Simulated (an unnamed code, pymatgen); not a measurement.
**Powder patterns of Be₃Ga with pymatgen**

Aim: the powder lines of Be3Ga, from the structure by a short script. A made-up structure: cell and coordinates come from a PBEsol relaxation of a made-up starting structure.

Library: pymatgen 2026.9.24; kinematic powder X-ray diffraction, neutral independent atoms without anomalous dispersion, Lorentz-polarisation factor of an unpolarised beam without monochromator.

## Run 1: Cu Kα (mean) X-rays, λ = 1.54184 Å

Contents of sample.cif:

```cif
data_sample
_cell_length_a 3.44566
_cell_length_b 3.44566
_cell_length_c 3.44566
_cell_angle_alpha 90.0000
_cell_angle_beta 90.0000
_cell_angle_gamma 90.0000
_space_group_name_H-M_alt 'Pm-3m'
_space_group_IT_number 221
loop_
_space_group_symop_operation_xyz
  'x,y,z'
  '-x,-y,-z'
  '-y,x,z'
  'y,-x,-z'
  '-x,-y,z'
  'x,y,-z'
  'y,-x,z'
  '-y,x,-z'
  'x,-y,-z'
  '-x,y,z'
  '-y,-x,-z'
  'y,x,z'
  '-x,y,-z'
  'x,-y,z'
  'y,x,-z'
  '-y,-x,z'
  'z,x,y'
  '-z,-x,-y'
  'z,-y,x'
  '-z,y,-x'
  'z,-x,-y'
  '-z,x,y'
  'z,y,-x'
  '-z,-y,x'
  '-z,x,-y'
  'z,-x,y'
  '-z,-y,-x'
  'z,y,x'
  '-z,-x,y'
  'z,x,-y'
  '-z,y,x'
  'z,-y,-x'
  'y,z,x'
  '-y,-z,-x'
  'x,z,-y'
  '-x,-z,y'
  '-y,z,-x'
  'y,-z,x'
  '-x,z,y'
  'x,-z,-y'
  '-y,-z,x'
  'y,z,-x'
  '-x,-z,-y'
  'x,z,y'
  'y,-z,-x'
  '-y,z,x'
  'x,-z,y'
  '-x,z,-y'
loop_
_atom_site_label
_atom_site_type_symbol
_atom_site_fract_x
_atom_site_fract_y
_atom_site_fract_z
_atom_site_occupancy
  Ga1 Ga 0.000000 0.000000 0.000000 1
  Be1 Be 0.500000 0.500000 0.000000 1
```

File run.py:

```python
from pymatgen.analysis.diffraction.xrd import XRDCalculator
from pymatgen.core import Structure

s = Structure.from_file("sample.cif")
print(s.composition.formula, "|", len(s), "sites | density %.3f g/cm^3" % s.density)
calc = XRDCalculator(wavelength="CuKa")
pat = calc.get_pattern(s, two_theta_range=(0, 90))
print("two_theta,d_spacing,intensity,reflections")
for tt, d, i, hkls in zip(pat.x, pat.d_hkls, pat.y, pat.hkls):
    if i < 0.1:
        continue
    print(f"{tt:.3f},{d:.4f},{i:.2f}," + " ".join("(" + " ".join(map(str, h["hkl"])) + ")x%d" % h["multiplicity"] for h in hkls))
```

```console
$ python run.py
```

```text
Be3 Ga1 | 4 sites | density 3.928 g/cm^3
two_theta,d_spacing,intensity,reflections
25.857,3.4457,100.00,(1 0 0)x6
36.892,2.4364,80.34,(1 1 0)x12
45.601,1.9894,52.65,(1 1 1)x8
53.163,1.7228,24.69,(2 0 0)x6
60.038,1.5409,37.53,(2 1 0)x24
66.465,1.4067,27.20,(2 1 1)x24
78.517,1.2182,15.45,(2 2 0)x12
84.321,1.1486,17.06,(2 2 1)x24 (3 0 0)x6
```

It took 1.5 s on 4 threads of Arm Neoverse V1, with other jobs on the host, peak memory 0.17 GiB.

8 lines are printed; the strongest is 100 at 25.86° (d = 3.446 Å).

## Run 2

run.py:

```python
from pymatgen.analysis.diffraction.xrd import XRDCalculator
from pymatgen.io.cif import CifParser

s = CifParser("sample.cif", occupancy_tolerance=1.01).parse_structures(primitive=False)[0]
print(s.composition.formula, "|", len(s), "sites | density %.3f g/cm^3" % s.density)
calc = XRDCalculator(wavelength=8.048, debye_waller_factors={"Ga": 1.12, "Be": 2.05})
pat = calc.get_pattern(s, two_theta_range=(5, 90))
from math import pi
print("  2theta        Q        d        I  hkl")
for tt, d, i, hkls in zip(pat.x, pat.d_hkls, pat.y, pat.hkls):
    if i >= 2:
        print(f"{tt:8.3f} {2 * pi / d:8.4f} {d:8.4f} {i:8.2f}  " + " ".join("(" + " ".join(map(str, h["hkl"])) + ")x%d" % h["multiplicity"] for h in hkls))
```

```console
$ python run.py
```

```text
Be3 Ga1 | 4 sites | density 3.928 g/cm^3
ValueError: not enough values to unpack (expected 3, got 0)
```

It took 1.4 s on 4 threads of Arm Neoverse V1, with other jobs on the host, peak memory 0.17 GiB.

What went wrong?

The fault: photon energy in keV typed as the wavelength. 8.048 keV is λ = 12.398/8.048 = 1.5406 Å. At λ = 8.048 Å only planes with d > λ/2 = 4.02 Å can diffract. This output isn't the pattern of the compound under the conditions meant.

**Reading.** The cell of run 1 is cubic, Pm-3m. In the true structure no condition holds for general hkl: the lattice is primitive. The space group sets no further condition on zones or rows. Absences alone leave P23, Pm-3, P432, P-43m and Pm-3m; intensities must choose among them.

[Logs are printed without paths, hosts, clocks, repeated set-up lines and the standing remarks that a program may print on its own settings, such as how far it seeks lower states.]

[A formula made up here can match a known compound.]
